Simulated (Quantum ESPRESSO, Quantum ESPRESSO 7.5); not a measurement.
# 1T-CdI2, 1 layer: k-mesh convergence

Wanted: the cheapest sound input for 1T-CdI2, 1 layer, from a series that sets result against time.

Method: plane-wave DFT, PBE, SSSP efficiency pseudopotentials, in Quantum ESPRESSO 7.5.

### 1. The structure

The cell holds 3 atoms: 2 I and 1 Cd. Cell: a = 4.330 Å, b = 4.330 Å, c = 19.423 Å, α = 90.0°, β = 90.0°, γ = 120.0°. It derives from CdI2. Vacuum lies along c.

### 2. SCF with pw.x: 17×17×1 points

The first run is the reference of the series.

Contents of c0.in:

```
&control
  prefix = 'c0'
  outdir = './out'
  pseudo_dir = './pseudo'
  calculation = 'scf'
  tprnfor = .true.
/
&system
  ibrav = 0
  nat = 3
  ntyp = 2
  ecutwfc = 45
  ecutrho = 360
  occupations = 'smearing'
  smearing = 'fd'
  degauss = 0.004
  assume_isolated = 'esm'
  esm_bc = 'bc1'
/
&electrons
  conv_thr = 1e-07
  mixing_beta = 0.4
  electron_maxstep = 120
  mixing_mode = 'local-TF'
/
ATOMIC_SPECIES
  I   126.9045  I.pbe-n-kjpaw_psl.0.2.UPF
  Cd  112.4140  Cd.pbe-dn-rrkjus_psl.0.3.1.UPF
CELL_PARAMETERS angstrom
  4.33000000000000 0.00000000000000 0.00000000000000
  -2.16500000000000 3.74988999838662 0.00000000000000
  0.00000000000000 0.00000000000000 19.42293265830206
ATOMIC_POSITIONS crystal
  I   0.666666666667 0.333333333333 -0.062372987152
  Cd  0.000000000000 0.000000000000 0.000000000000
  I   0.333333333333 0.666666666667 0.062372987152
K_POINTS automatic
  17 17 1 0 0 0
```

Run with:

```
OMP_NUM_THREADS=1 mpirun -n 4 pw.x -nk 4 -in c0.in > c0.out
```

What it wrote:

```text
Program PWSCF v.7.5 starts
[citation notice left out]

     Parallel version (MPI & OpenMP), running on       4 processor cores
     Number of MPI processes:                 4
     Threads/MPI process:                     1

     MPI processes distributed on     1 nodes
[...]
Current dimensions of program PWSCF are:
     Max number of different atomic species (ntypx) = 10
     Max number of k-points (npk) =  40000
     Max angular momentum in pseudopotentials (lmaxx) =  4
     file Cd.pbe-dn-rrkjus_psl.0.3.1.UPF: wavefunction(s)  4D renormalized
     Message from routine setup:
     using ibrav=0 with symmetry is DISCOURAGED, use correct ibrav instead

     K-points division:     npool     =       4
     Subspace diagonalization in iterative solution of the eigenvalue problem:
     a serial algorithm will be used

     G-vector sticks info
     --------------------
     sticks:   dense  smooth     PW     G-vecs:    dense   smooth      PW
     Sum        1663     835    241               245627    86827   13453

     Using Slab Decomposition

     bravais-lattice index     =            0
     lattice parameter (alat)  =       8.1825  a.u.
     unit-cell volume          =    2128.2264 (a.u.)^3
     number of atoms/cell      =            3
     number of atomic types    =            2
     number of electrons       =        26.00
     number of Kohn-Sham states=           17
     kinetic-energy cutoff     =      45.0000  Ry
     charge density cutoff     =     360.0000  Ry
     scf convergence threshold =      1.0E-07
     mixing beta               =       0.4000
     number of iterations used =            8  local-TF  mixing
     Exchange-correlation= PBE
                           (   1   4   3   4   0   0   0)

     Effective Screening Medium Method
     =================================
     Boundary Conditions: Vacuum-Slab-Vacuum
     total charge in unit cell        =   0.0000
     grid points for fit at edges     =        4

     celldm(1)=   8.182514  celldm(2)=   0.000000  celldm(3)=   0.000000
     celldm(4)=   0.000000  celldm(5)=   0.000000  celldm(6)=   0.000000

     crystal axes: (cart. coord. in units of alat)
               a(1) = (   1.000000   0.000000   0.000000 )
               a(2) = (  -0.500000   0.866025   0.000000 )
               a(3) = (   0.000000   0.000000   4.485666 )

     reciprocal axes: (cart. coord. in units 2 pi/alat)
               b(1) = (  1.000000  0.577350 -0.000000 )
               b(2) = (  0.000000  1.154701  0.000000 )
               b(3) = (  0.000000 -0.000000  0.222932 )

     PseudoPot. # 1 for I  read from file:
     ./pseudo/I.pbe-n-kjpaw_psl.0.2.UPF
     Pseudo is Projector augmented-wave + core cor, Zval =  7.0
     Generated using "atomic" code by A. Dal Corso  v.5.0.99 svn rev. 10869
     Shape of augmentation charge: PSQ
     Using radial grid of 1247 points,  4 beta functions with:
                l(1) =   0
                l(2) =   0
                l(3) =   1
                l(4) =   1
     Q(r) pseudized with 0 coefficients

     PseudoPot. # 2 for Cd read from file:
     ./pseudo/Cd.pbe-dn-rrkjus_psl.0.3.1.UPF
     Pseudo is Ultrasoft + core correction, Zval = 12.0
     Generated using "atomic" code by A. Dal Corso  v.5.0.99 svn rev. 10869
     Using radial grid of 1239 points,  6 beta functions with:
                l(1) =   0
                l(2) =   0
                l(3) =   1
                l(4) =   1
                l(5) =   2
                l(6) =   2
     Q(r) pseudized with 0 coefficients

     atomic species   valence    mass     pseudopotential
     I                 7.00   126.90450     I ( 1.00)
     Cd               12.00   112.41400     Cd( 1.00)

     12 Sym. Ops., with inversion, found

   Cartesian axes

     site n.     atom                  positions (alat units)
         1        I      tau(   1) = (   0.5000000   0.2886751  -0.2797844  )
         2        Cd     tau(   2) = (   0.0000000   0.0000000   0.0000000  )
         3        I      tau(   3) = (  -0.0000000   0.5773503   0.2797844  )

     number of k points=    33  Fermi-Dirac smearing, width (Ry)=  0.0040
                       cart. coord. in units 2pi/alat
        k(    1) = (   0.0000000   0.0000000   0.0000000), wk =   0.0069204
        k(    2) = (   0.0000000   0.0679236   0.0000000), wk =   0.0415225
        k(    3) = (   0.0000000   0.1358471   0.0000000), wk =   0.0415225
        k(    4) = (   0.0000000   0.2037707   0.0000000), wk =   0.0415225
        k(    5) = (   0.0000000   0.2716942   0.0000000), wk =   0.0415225
        k(    6) = (   0.0000000   0.3396178   0.0000000), wk =   0.0415225
        k(    7) = (   0.0000000   0.4075414   0.0000000), wk =   0.0415225
        k(    8) = (   0.0000000   0.4754649   0.0000000), wk =   0.0415225
        k(    9) = (   0.0000000   0.5433885   0.0000000), wk =   0.0415225
        k(   10) = (   0.0588235   0.1018853   0.0000000), wk =   0.0415225
[...]
k(   33) = (   0.2941176   0.5773503   0.0000000), wk =   0.0415225

     Dense  grid:   245627 G-vectors     FFT dimensions: (  50,  50, 225)

     Smooth grid:    86827 G-vectors     FFT dimensions: (  36,  36, 160)

     Estimated max dynamical RAM per process >     363.77 MB

     Estimated total dynamical RAM >       1.25 GB

     Initial potential from superposition of free atoms

     starting charge      25.9950, renormalised to      26.0000

     negative rho (up, down):  2.627E-04 0.000E+00
     Starting wfcs are   17 randomized atomic wfcs
     Checking if some PAW data can be deallocated...

     total cpu time spent up to now is        1.8 secs

     per-process dynamical memory:   140.5 Mb

     Self-consistent Calculation

     iteration #  1     ecut=    45.00 Ry     beta= 0.40
     Davidson diagonalization with overlap
     ethr =  1.00E-02,  avg # of iterations =  7.4

     Threshold (ethr) on eigenvalues was too large:
     Diagonalizing with lowered threshold

     Davidson diagonalization with overlap
     c_bands:  1 eigenvalues not converged
     c_bands:  1 eigenvalues not converged
     c_bands:  1 eigenvalues not converged
     ethr =  2.68E-04,  avg # of iterations = 15.5

     negative rho (up, down):  1.055E-04 0.000E+00

     total cpu time spent up to now is       10.7 secs

     total energy              =    -880.07482919 Ry
     estimated scf accuracy    <       0.05753293 Ry

     iteration #  2     ecut=    45.00 Ry     beta= 0.40
[...]
negative rho (up, down):  6.468E-05 0.000E+00

[...]
total energy              =    -880.06705071 Ry
     estimated scf accuracy    <       0.02714114 Ry

     iteration #  3     ecut=    45.00 Ry     beta= 0.40
[...]
c_bands:  1 eigenvalues not converged
     c_bands:  1 eigenvalues not converged
[...]
negative rho (up, down):  1.647E-06 0.000E+00

[...]
total energy              =    -880.08118573 Ry
     estimated scf accuracy    <       0.00556780 Ry

     iteration #  4     ecut=    45.00 Ry     beta= 0.40
[...]
c_bands:  1 eigenvalues not converged
     c_bands:  1 eigenvalues not converged
     c_bands:  1 eigenvalues not converged
     c_bands:  2 eigenvalues not converged
     c_bands:  2 eigenvalues not converged
[...]
negative rho (up, down):  3.166E-07 0.000E+00

[...]
total energy              =    -880.08449960 Ry
     estimated scf accuracy    <       0.00203164 Ry

     iteration #  5     ecut=    45.00 Ry     beta= 0.40
[...]
c_bands:  1 eigenvalues not converged
     c_bands:  1 eigenvalues not converged
     c_bands:  2 eigenvalues not converged
     c_bands:  2 eigenvalues not converged
     c_bands:  2 eigenvalues not converged
     c_bands:  2 eigenvalues not converged
[...]
negative rho (up, down):  3.070E-07 0.000E+00

[...]
total energy              =    -880.08486060 Ry
     estimated scf accuracy    <       0.00099619 Ry

     iteration #  6     ecut=    45.00 Ry     beta= 0.40
[...]
c_bands:  1 eigenvalues not converged
     c_bands:  2 eigenvalues not converged
     c_bands:  2 eigenvalues not converged
     c_bands:  1 eigenvalues not converged
[...]
negative rho (up, down):  4.923E-07 0.000E+00

[...]
total energy              =    -880.08504398 Ry
     estimated scf accuracy    <       0.00031763 Ry

     iteration #  7     ecut=    45.00 Ry     beta= 0.40
[...]
c_bands:  1 eigenvalues not converged
     c_bands:  2 eigenvalues not converged
     c_bands:  1 eigenvalues not converged
     c_bands:  1 eigenvalues not converged
[...]
negative rho (up, down):  6.082E-07 0.000E+00

[...]
total energy              =    -880.08514701 Ry
     estimated scf accuracy    <       0.00007766 Ry

     iteration #  8     ecut=    45.00 Ry     beta= 0.40
[...]
c_bands:  1 eigenvalues not converged
[...]
negative rho (up, down):  3.292E-06 0.000E+00

[...]
total energy              =    -880.08519585 Ry
     estimated scf accuracy    <       0.00003606 Ry

     iteration #  9     ecut=    45.00 Ry     beta= 0.40
[...]
c_bands:  1 eigenvalues not converged
[...]
negative rho (up, down):  5.508E-05 0.000E+00

[...]
total energy              =    -880.08516789 Ry
     estimated scf accuracy    <       0.00002767 Ry

     iteration # 10     ecut=    45.00 Ry     beta= 0.40
[...]
negative rho (up, down):  1.465E-04 0.000E+00

[...]
total energy              =    -880.08514792 Ry
     estimated scf accuracy    <       0.00000315 Ry

     iteration # 11     ecut=    45.00 Ry     beta= 0.40
[...]
c_bands:  1 eigenvalues not converged
[...]
negative rho (up, down):  1.796E-04 0.000E+00

[...]
total energy              =    -880.08514703 Ry
     estimated scf accuracy    <       0.00000364 Ry

     iteration # 12     ecut=    45.00 Ry     beta= 0.40
[...]
negative rho (up, down):  2.215E-04 0.000E+00

[...]
total energy              =    -880.08514067 Ry
     estimated scf accuracy    <       0.00000357 Ry

     iteration # 13     ecut=    45.00 Ry     beta= 0.40
[...]
negative rho (up, down):  2.334E-04 0.000E+00

[...]
total energy              =    -880.08514004 Ry
     estimated scf accuracy    <       0.00000083 Ry

     iteration # 14     ecut=    45.00 Ry     beta= 0.40
[...]
negative rho (up, down):  2.446E-04 0.000E+00

[...]
total energy              =    -880.08513929 Ry
     estimated scf accuracy    <       0.00000022 Ry

     iteration # 15     ecut=    45.00 Ry     beta= 0.40
[...]
negative rho (up, down):  2.452E-04 0.000E+00

[...]
End of self-consistent calculation

          k = 0.0000 0.0000 0.0000 ( 10849 PWs)   bands (ev):

   -19.3811 -17.6292 -14.4034 -14.4034 -13.9271 -13.8869 -13.8869  -9.1372
    -7.2402  -7.2402  -6.8855  -6.8855  -6.7041  -3.3712  -2.1171  -0.8274
    -0.8273

          k = 0.0000 0.0679 0.0000 ( 10845 PWs)   bands (ev):

   -19.3580 -17.6436 -14.3964 -14.3760 -13.9245 -13.8882 -13.8875  -9.1711
    -7.5330  -7.4259  -6.9666  -6.7433  -6.5246  -3.2286  -2.0175  -0.9729
    -0.7408

          k = 0.0000 0.1358 0.0000 ( 10841 PWs)   bands (ev):

   -19.2901 -17.6847 -14.3766 -14.2984 -13.9197 -13.8887 -13.8886  -9.2928
    -8.0567  -7.7412  -7.0700  -6.5517  -6.3765  -2.9232  -1.7984  -1.0536
    -0.4883

          k = 0.0000 0.2038 0.0000 ( 10835 PWs)   bands (ev):

   -19.1816 -17.7469 -14.3472 -14.1862 -13.9199 -13.8887 -13.8767  -9.5557
    -8.5330  -8.0741  -7.1920  -6.4032  -6.3212  -2.7334  -1.6227  -0.7279
    -0.3884

          k = 0.0000 0.2717 0.0000 ( 10847 PWs)   bands (ev):

   -19.0395 -17.8235 -14.3131 -14.0773 -13.9142 -13.8857 -13.8430  -9.9607
    -8.8852  -8.3931  -7.2986  -6.3218  -6.3016  -2.7929  -1.3915  -0.2039
     0.4081

          k = 0.0000 0.3396 0.0000 ( 10849 PWs)   bands (ev):

   -18.8743 -17.9091 -14.2803 -14.0383 -13.8844 -13.8777 -13.7613 -10.3939
    -9.1718  -8.6767  -7.3620  -6.3554  -6.2381  -2.9567  -1.1798   0.0131
     0.2453

[...]
the Fermi energy is    -4.7436 ev

!    total energy              =    -880.08513924 Ry
     estimated scf accuracy    <          6.1E-09 Ry
     smearing contrib. (-TS)   =      -0.00000000 Ry
     internal energy E=F+TS    =    -880.08513924 Ry

     The total energy is F=E-TS. E is the sum of the following terms:
     one-electron contribution =     299.73036173 Ry
     hartree contribution      =    -141.61246496 Ry
     xc contribution           =    -126.70391042 Ry
     ewald contribution        =    -270.43273737 Ry
     one-center paw contrib.   =    -641.06638821 Ry

     convergence has been achieved in  15 iterations

     negative rho (up, down):  2.452E-04 0.000E+00

     Forces acting on atoms (cartesian axes, Ry/au):

     atom    1 type  1   force =     0.00000000   -0.00000000   -0.12831664
     atom    2 type  2   force =     0.00000000    0.00000000    0.00000000
     atom    3 type  1   force =     0.00000000    0.00000000    0.12831664

     Total force =     0.181467     Total SCF correction =     0.000134

[...]
=------------------------------------------------------------------------------=
   JOB DONE.
=------------------------------------------------------------------------------=
[...]
```

Wall time 73 s (4 MPI ranks of Arm Neoverse V2, shared host); peak memory 1.4 GiB; 4.9 min of CPU time.

This step gave:

| Property | Result |
| --- | --- |
| free energy | -11974.1683 eV |
| Fermi energy | -4.744 eV |
| valence top, on the run's zero | -6.113 eV |
| conduction bottom, on the run's zero | -3.371 eV |
| gap by band count | 2.742 eV |
| vacuum line at the lower end of the cell, over the valence top | 6.113 eV |
| vacuum line at the upper end of the cell, over the valence top | 6.113 eV |

Electrostatic potential energy of an electron; zero at the highest filled level of the SCF mesh. Potential energy, planar mean against z:

```
z (Å)  potential energy, planar mean (eV)
   -9                                6.11
   -8                                6.11
   -7                                6.11
   -6                                6.11
   -5                                6.11
   -4                                6.10
   -3                                5.83
   -2                                3.11
   -1                               -2.79
    0                               -7.42
    1                               -2.79
    2                                3.11
    3                                5.83
    4                                6.10
    5                                6.11
    6                                6.11
    7                                6.11
    8                                6.11
    9                                6.11
```

The program's own clock; routines nest. Time by routine:

| routine | wall time (s) | calls |
| --- | --- | --- |
| PWSCF | 72.7 | 1 |
| electrons | 70.05 | 1 |
| c_bands | 47.55 | 16 |
| cegterg | 37.84 | 144 |
| h_psi | 28.73 | 1353 |
| fftw | 25.91 | 20792 |
| vloc_psi | 25.44 | 1353 |
| sum_band | 8.1 | 16 |
| mix_rho | 7.04 | 16 |
| ffts | 3.8 | 1754 |
| newd | 3.49 | 16 |
| v_of_rho | 3.43 | 16 |
| calbec | 1.98 | 1533 |
| init_run | 1.73 | 1 |

The vacuum levels are read from the outermost 0.7 Å of the cell on either side.

The run needed 15 iterations to bring the estimated error under 1e-07 Ry; the largest force on any atom, held or free, is 3.30 eV/Å, so this geometry is far from relaxed and its levels are not those of the real material.

Inside the slab this potential holds the local part of the pseudopotentials, which can be repulsive at the nuclei; only its value in the vacuum has a meaning of its own.

### 3. Ground state: 12×12×1 points

c1.in is the input of step 2 with these lines changed:

```diff
@@ -1,3 +1,3 @@
 &control
-  prefix = 'c0'
+  prefix = 'c1'
   outdir = './out'
@@ -37,2 +37,2 @@
 K_POINTS automatic
-  17 17 1 0 0 0
+  12 12 1 0 0 0
```

Run with:

```
OMP_NUM_THREADS=1 mpirun -n 4 pw.x -nk 4 -in c1.in > c1.out
```

What it wrote:

```text
[banner, memory and clock lines left out]
Program PWSCF v.7.5 starts
[...]
Message from routine setup:
[...]
number of electrons       =        26.00
     number of Kohn-Sham states=           17
     kinetic-energy cutoff     =      45.0000  Ry
     charge density cutoff     =     360.0000  Ry
[...]
number of k points=    19  Fermi-Dirac smearing, width (Ry)=  0.0040
[...]
Dense  grid:   245627 G-vectors     FFT dimensions: (  50,  50, 225)
[...]
negative rho (up, down):  2.627E-04 0.000E+00
     Starting wfcs are   17 randomized atomic wfcs
[...]
negative rho (up, down):  9.717E-05 0.000E+00
[...]
estimated scf accuracy    <       0.05793120 Ry
[...]
negative rho (up, down):  6.018E-05 0.000E+00
[...]
estimated scf accuracy    <       0.02728181 Ry
[...]
negative rho (up, down):  1.491E-06 0.000E+00
[...]
estimated scf accuracy    <       0.00591604 Ry
[...]
negative rho (up, down):  4.506E-07 0.000E+00
[...]
estimated scf accuracy    <       0.00185256 Ry
[...]
negative rho (up, down):  3.432E-07 0.000E+00
[...]
estimated scf accuracy    <       0.00088629 Ry
[...]
negative rho (up, down):  4.076E-07 0.000E+00
[...]
estimated scf accuracy    <       0.00030157 Ry
[...]
negative rho (up, down):  8.823E-07 0.000E+00
[...]
estimated scf accuracy    <       0.00011740 Ry
[...]
negative rho (up, down):  1.112E-06 0.000E+00
[...]
estimated scf accuracy    <       0.00003428 Ry
[...]
negative rho (up, down):  2.146E-05 0.000E+00
[...]
estimated scf accuracy    <       0.00002060 Ry
[...]
negative rho (up, down):  8.512E-05 0.000E+00
[...]
estimated scf accuracy    <       0.00000616 Ry
[...]
negative rho (up, down):  1.591E-04 0.000E+00
[...]
estimated scf accuracy    <       0.00000421 Ry
[...]
negative rho (up, down):  2.185E-04 0.000E+00
[...]
estimated scf accuracy    <       0.00000056 Ry
[...]
negative rho (up, down):  2.356E-04 0.000E+00
[...]
estimated scf accuracy    <       0.00000011 Ry
[...]
negative rho (up, down):  2.453E-04 0.000E+00
[...]
the Fermi energy is    -4.6108 ev
!    total energy              =    -880.08513856 Ry
     estimated scf accuracy    <       0.00000002 Ry
     smearing contrib. (-TS)   =      -0.00000000 Ry
     internal energy E=F+TS    =    -880.08513856 Ry
[...]
one-electron contribution =     299.73045568 Ry
     hartree contribution      =    -141.61244362 Ry
     xc contribution           =    -126.70404321 Ry
     ewald contribution        =    -270.43273737 Ry
[...]
convergence has been achieved in  14 iterations
     negative rho (up, down):  2.453E-04 0.000E+00
[...]
Total force =     0.181621     Total SCF correction =     0.000153
[...]
```

Elapsed: 47 s, on 4 MPI ranks; peak memory 1.3 GiB; 3.1 min of CPU time.

Numbers from this step:

| Property | Result |
| --- | --- |
| Fermi energy | -4.611 eV |
| valence top, on the run's zero | -6.106 eV |
| conduction bottom, on the run's zero | -3.372 eV |
| gap by band count | 2.734 eV |
| vacuum line at the lower end of the cell, over the valence top | 6.106 eV |
| vacuum line at the upper end of the cell, over the valence top | 6.106 eV |

The program's own clock; routines nest. Time by routine:

| routine | wall time (s) | calls |
| --- | --- | --- |
| PWSCF | 46.55 | 1 |
| electrons | 44.29 | 1 |
| c_bands | 25.04 | 15 |
| cegterg | 20.18 | 75 |
| h_psi | 15.29 | 720 |
| fftw | 13.75 | 10945 |
| vloc_psi | 13.54 | 720 |
| mix_rho | 6.51 | 15 |
| sum_band | 5.88 | 15 |
| ffts | 3.51 | 1629 |
| newd | 3.25 | 15 |
| v_of_rho | 3.23 | 15 |
| fft | 1.53 | 205 |
| init_run | 1.42 | 1 |

Counted from each run's own zero (the valence top), the vacuum level differs from the first run's by -7 meV.

[end of part 1 of 2]

[Logs are printed without paths, hosts, clocks, repeated set-up lines and the standing remarks that a program may print on its own settings, such as how far it seeks lower states.]

[Hosts, paths, dates, database ids (printed as entryN), source tags and the programs' standing remarks are cut or masked in the printed files.]

[Maps of the electrostatic potential energy from the unnamed code leave out the sawtooth potential of an applied field or a dipole correction, so their vacuum need not be flat; planar profiles and work functions include it.]
